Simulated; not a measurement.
# SiC (honeycomb monolayer): the gap up the ladder of methods, part 2 of 2

What gap does each level of theory give for SiC (honeycomb monolayer), and in what time?

Density functionals, hybrids and G0W0, plane waves, PAW. Known limits of the many-body steps: finite bands, screening cutoff and k mesh; no spin-orbit coupling in G0W0; screening cutoff under 40 eV in some runs; crude mesh.

So far. Step 4 (PBE0 on the 9×9×1 mesh): Over mesh and listed points the gap is 4.039 eV, from k = (0.333, 0.333, 0.000) to k = (0.500, 0.000, 0.000). The least direct gap found is 4.097 eV, at k = (0.333, 0.333, 0.000). On the 9×9×1 mesh alone the same run gives 4.097 eV, so that mesh misses an edge of PBE0: 4.097 − 4.039 = +0.058 eV. PBE0 against HSE06: 4.039 − 3.340 = +0.699 eV, with the same mesh, files and cutoff, and both edges at the same k points.

In doubt: masses and optical values from hybrid runs of this build are listed as unsure, which bears on the screening that GW takes from such a start.

### Step 6. G0W0@HSE06, 9×9×1 mesh, 234 empty bands, screening to 66 eV

This step: G0W0 on HSE06, plane waves, PAW.

Input file input.yaml:

```yaml
crystal:
  lattice:
    - [3.0965798456, 0.0, 0.0]
    - [-1.5482899228, 2.6817168112, 0.0]
    - [0.0, 0.0, 23.2]
  atoms:
    - { symbol: Si, position: [0.3333333333, 0.6666666667, 0.4999996192] }
    - { symbol: C, position: [0.6666666667, 0.3333333333, 0.5000003808] }
  periodic: [true, true, false]
kpoints:
  mp_grid: { grid: [9, 9, 1] }
hamiltonian:
  xc: hse06
scf:
  occupations: { method: fixed }
gw:
  n_empty_bands: 234
  ecut_chi: 66.0
  qp_bands: [v2, c2]
  qp_kpoints: band_edges
  screening: { model: contour_deformation }
```

Run with:

```sh
> dft run input.yaml --threads 3 --pin off --max-ram 64512MiB --backend cuda --events-out ev --progress --plain --runs-dir out --devices 1 --max-vram 24GiB  # rebuilt from the run's record
```

Numbers of over 12 decimals in the logs are rounded to 6 here.

The program printed:

```text
[...]
GPUs: using 1 of 1 available (devices: 1).
[...]
GPU FFT provider: cuFFT
GPU libraries: cuBLAS 13.8.2, cuFFT 12.4.0, cuSOLVER 12.3.4
Crystal: 2 atoms, lattice volume = 192.656 Å³
Basis set: ecut = 420 eV, 3737 PW (Γ)
Bands: 8, of which v1, the nominal top of the filled ones, is band 4 counted from 1 (3 counted from 0)
Symmetry: 12 space group operations
[...]
k-points: 12 of 81 (time reversal used)
[...]
1     5     -1.3540    -2.7416    -2.3082    -5.4976  0.8464    -0.9030    -0.9062  root
     1     6      0.0357    -0.5986    -1.0169    -1.7635  0.9167     0.1839     0.1837  root
[...]
11     3    -11.7804   -18.6426     3.3214   -15.0349  0.7024   -12.0705   -12.0667  root
    11     4     -5.4915   -15.3929     1.2407   -13.7349  0.7803    -5.9116    -5.9088  root
    11     5     -2.0914    -6.3236    -3.1364   -10.1323  0.7952    -1.4111    -1.4191  root
    11     6      2.2823    -3.0275    -3.3489    -6.8705  0.7848     2.7811     2.7764  root
[key lines of the parts left out:]
Free energy (F): -886.650841 eV
Fermi energy:    -5.491536 eV
```

The job ended after 55 s (1 × NVIDIA H100 80GB HBM3 (shared by 3 runs) with 3 threads of AMD EPYC 7R13 (Zen 3), shared host; peak memory 1.7 GiB).

This step gave:

```yaml
bands_summed: 238
plane_waves_in_the_screening_matrix: 223
g0w0_gap_over_the_corrected_points: 4.490 eV
k_of_the_valence_top: 0.3333, 0.3333, 0
k_of_the_conduction_bottom: 0.3333, 0.3333, 0
starting_gap_on_the_mesh: 3.398 eV
z_at_the_valence_top: 0.7803
z_at_the_conduction_bottom: 0.7952
least_direct_g0w0_gap_over_the_corrected_points: 4.490 eV
```

Over 8 of 12 irreducible mesh points the G0W0 gap is 4.490 eV, direct, at k = (0.333, 0.333, 0.000). The HSE06 gap of this run on the mesh is 3.398 eV. The two states that bound the G0W0 gap lie that far apart at the start, so the correction of the gap is 4.490 − 3.398 = +1.092 eV. G0W0@HSE06 against G0W0@PBE with 238 bands (a further run, in the table below): 4.490 − 3.916 = +0.574 eV, with the same mesh, files and cutoffs, and both edges at the same k points. The program's warnings for this run: structure snapped to symmetry.

### Step 7. Gap and time by level

Each gap is the least one over the points named; times are wall times on shared hosts, not benchmarks. A G0W0 time includes the run's own self-consistent start. Runs with listed points see these and the mesh alone, so an edge that moves elsewhere is missed. Rows marked * are further runs, not shown as steps, whose inputs differ from the G0W0 step on the same start in the columns given; solver thresholds can differ too. Symmetry makes (0.500, 0.000, 0.000) and (0.000, -0.500, 0.000) one point.

```tsv
level	mesh	files, cutoff	bands summed, screening	points	gap (eV)	valence top	conduction bottom	least direct gap (eV)	time
PBE	9×9×1	soft_2 PAW, 420 eV	-	mesh and path	2.544	(0.333, 0.333, 0.000)	(0.500, 0.000, 0.000)	2.559	3.4 s
HSE06	9×9×1	soft_2 PAW, 420 eV	-	mesh and listed points	3.340	(0.333, 0.333, 0.000)	(0.500, 0.000, 0.000)	3.400	8.7 s
PBE0	9×9×1	soft_2 PAW, 420 eV	-	mesh and listed points	4.039	(0.333, 0.333, 0.000)	(0.500, 0.000, 0.000)	4.097	8.3 s
G0W0@PBE*	9×9×1	soft_2 PAW, 420 eV	86, 33 eV	9 of 12 irreducible mesh points	3.818	(0.333, 0.333, 0.000)	(0.333, 0.333, 0.000)	3.818	13 s
G0W0@PBE*	9×9×1	soft_2 PAW, 420 eV	238, 66 eV	9 of 12 irreducible mesh points	3.916	(0.333, 0.333, 0.000)	(0.333, 0.333, 0.000)	3.916	9.9 s
G0W0@PBE	9×9×1	soft_2 PAW, 420 eV	508, 110 eV	9 of 12 irreducible mesh points	4.033	(0.333, 0.333, 0.000)	(0.333, 0.333, 0.000)	4.033	23 s
G0W0@PBE*	9×9×1	soft_2 PAW, 420 eV	931, 165 eV	9 of 12 irreducible mesh points	4.106	(0.333, 0.333, 0.000)	(0.333, 0.333, 0.000)	4.106	47 s
G0W0@PBE*	12×12×1	soft_2 PAW, 420 eV	238, 66 eV	11 of 19 irreducible mesh points	3.899	(0.333, 0.333, 0.000)	(0.000, -0.500, 0.000)	3.913	29 s
G0W0@PBE*	3×3×1	soft_2 PAW, 420 eV	238, 66 eV	all 3 irreducible mesh points	3.487	(0.333, 0.333, 0.000)	(0.333, 0.333, 0.000)	3.487	4.7 s
G0W0@HSE06	9×9×1	soft_2 PAW, 420 eV	238, 66 eV	8 of 12 irreducible mesh points	4.490	(0.333, 0.333, 0.000)	(0.333, 0.333, 0.000)	4.490	55 s
```

### Step 8. Summary of results

```
PBE, over mesh and path                                           : 2.544 eV
HSE06, over mesh and listed points                                : 3.340 eV
PBE0, over mesh and listed points                                 : 4.039 eV
G0W0@PBE (508 bands, 9×9×1), over 9 of 12 irreducible mesh points : 4.033 eV
G0W0@HSE06, over 8 of 12 irreducible mesh points                  : 4.490 eV
known limits                                                      : finite bands, screening cutoff and k mesh; no spin-orbit coupling in G0W0; screening cutoff under 40 eV in some runs; crude mesh
```

**Reading.** The rows run from 2.544 eV (PBE) to 4.490 eV (G0W0@HSE06). They differ in mesh, bands and screening cutoff of G0W0 and the points over which the gap was sought as well as in level, so only pairs that share these are like for like. HSE06 against PBE: 3.340 − 2.544 = +0.796 eV, with the same mesh, files and cutoff, and both edges at the same k points. PBE0 against HSE06: 4.039 − 3.340 = +0.699 eV, with the same mesh, files and cutoff, and both edges at the same k points. G0W0@HSE06 against G0W0@PBE with 238 bands: 4.490 − 3.916 = +0.574 eV, with the same mesh, files and cutoffs, and both edges at the same k points. G0W0@PBE (508 bands, 9×9×1) moves the gap of its own start on the mesh by 4.033 − 2.559 = +1.474 eV, between the same two levels. Over mesh and path, PBE puts the conduction bottom at k = (0.500, 0.000, 0.000), where no G0W0 correction was computed. The G0W0 gap over the whole zone is therefore not known from this run; at its settings it can only be equal to or under the 4.033 eV found, and no correction is carried over from another point. For the start itself the gap is 2.544 eV over mesh and path and 2.559 eV on the mesh of the G0W0 run. G0W0@HSE06 moves the gap of its own start on the mesh by 4.490 − 3.398 = +1.092 eV, between the same two levels. Over mesh and listed points, HSE06 puts the conduction bottom at k = (0.500, 0.000, 0.000), where no G0W0 correction was computed. The G0W0 gap over the whole zone is therefore not known from this run; at its settings it can only be equal to or under the 4.490 eV found, and no correction is carried over from another point. For the start itself the gap is 3.340 eV over mesh and listed points and 3.398 eV on the mesh of the G0W0 run. For G0W0@PBE: from 86 bands and 33 eV to 931 bands and 165 eV the gap moves by 4.106 − 3.818 = +0.288 eV (rung by rung 3.818, 3.916, 4.033, 4.106 eV); bands and screening cutoff rise together, so their parts are not told apart. A line in one over the bands through the two highest rungs gives 4.106 + (4.106 − 4.033) × 508 / (931 − 508) = 4.194 eV, and through the pair below 4.033 + (4.033 − 3.916) × 238 / (508 − 238) = 4.136 eV. The two differ by 0.058 eV, not under the 0.030 eV asked, so the law does not hold well over these rungs and the limit is not known. The other G0W0 rows are shown at one basis each (238 bands), so their distance from the limit is not known here. With the 12×12×1 mesh in place of the 9×9×1 mesh and all else as in the G0W0@PBE row with 238 bands, the gap differs by 3.899 − 3.916 = −0.017 eV, and that of the start by 2.544 − 2.559 = −0.015 eV; an edge lies at another k point, so this need not be the shift of one pair of states. With the 3×3×1 mesh in place of the 9×9×1 mesh and all else as in the G0W0@PBE row with 238 bands, the gap differs by 3.487 − 3.916 = −0.429 eV, and that of the start by 2.481 − 2.559 = −0.078 eV. For G0W0@PBE (508 bands, 9×9×1): the program's warnings for this run: structure snapped to symmetry. For G0W0@HSE06: the program's warnings for this run: structure snapped to symmetry. For the further run with 86 bands on the 9×9×1 mesh, the program warns: structure snapped to symmetry. For the further run with 238 bands on the 9×9×1 mesh, the program warns: structure snapped to symmetry. For the further run with 931 bands on the 9×9×1 mesh, the program warns: structure snapped to symmetry. For the further run with 238 bands on the 12×12×1 mesh, the program warns: structure snapped to symmetry. For the further run with 238 bands on the 3×3×1 mesh, the program warns: structure snapped to symmetry. The G0W0 runs are scalar-relativistic. G0W0 is shown with one set of atomic data (soft_2 PAW), so the error from the files is not known here. A screening cutoff under 40 eV is crude: G0W0@PBE with 86 bands at 33 eV. The 3×3×1 mesh is crude for this cell: the images of its supercell lie only 9 Å apart.

[Paths, hosts, dates, memory and timing lines, banners, echoed tables and standing remarks are left out of the program output.]

[Logs are printed without paths, hosts, clocks, repeated set-up lines and the standing remarks that a program may print on its own settings, such as how far it seeks lower states.]

[Runs of the session that timed out or met a known fault of the program may be left out.]

[Cells called generated may have been cut or substituted from an entry of the Crystallography Open Database or the Materials Project.]

[Hosts, paths, dates, database ids (printed as entryN), source tags and the programs' standing remarks are cut or masked in the printed files.]
